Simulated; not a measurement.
Computed results, one entry a study.

**SiC(111) slab, H on both faces (150 atoms): from LDA to hybrid functionals**

The cell holds 150 atoms: 50 Si, 50 C and 50 H. Cell: a = 15.415 Å, b = 15.415 Å, c = 15.717 Å, α = 90.0°, β = 90.0°, γ = 60.0°. It derives from SiC (zinc-blende). zinc-blende SiC (a = 4.36 A), (111) slab of 4 atomic planes, 5 x 5 surface cells, H on the broken bonds of both faces, 10 A of vacuum; displaced by a Gaussian of 0.02 A. Regions: slab, 100 atoms (50 Si and 50 C); hydrogen, 50 atoms (50 H). Vacuum lies along c.

- method: Kohn-Sham DFT, PBE+D3(BJ), PAW (set soft_2), plane waves (and 5 further levels or steps)
- program: unnamed code
- settings of one run: cutoff 420 eV, 1×1×1 k-mesh, fixed occupations, threads 4, repeats 1×1×1, PAW set soft 2
- cost: 6 runs, 15 min in all on 4 threads of Intel Xeon Platinum 8488C (Sapphire Rapids), shared host (the runs of this entry)
- notes: One k-point samples the zone, so gaps and level spacings can miss the band edges. The program’s warnings: xc potential rough in thin density. The geometry was built by rule, was displaced at random and isn’t relaxed at this level: its force components are 0.72 eV/Å r.m.s.
- free energy per atom: -301.1521 eV/atom
- r.m.s. force component: 0.7168 eV/Å
- spacing of highest filled and lowest empty level: 2.72 eV
- wall time of the 6 DFT runs: 15 min

In order of size, the gap is 2.61 eV (PBEsol), 2.65 eV (LDA), 2.72 eV (PBE), 3.11 eV (r2SCAN), 3.73 eV (HSE06) and 4.47 eV (PBE0). Among the changes of functional, dispersion, potentials or spin set against this reference, functional LDA (no dispersion) moves the forces most, by 116 meV/Å r.m.s. (16 %).

[Hosts, paths, dates, database ids (printed as entryN), source tags and the programs' standing remarks are cut or masked in the printed files.]
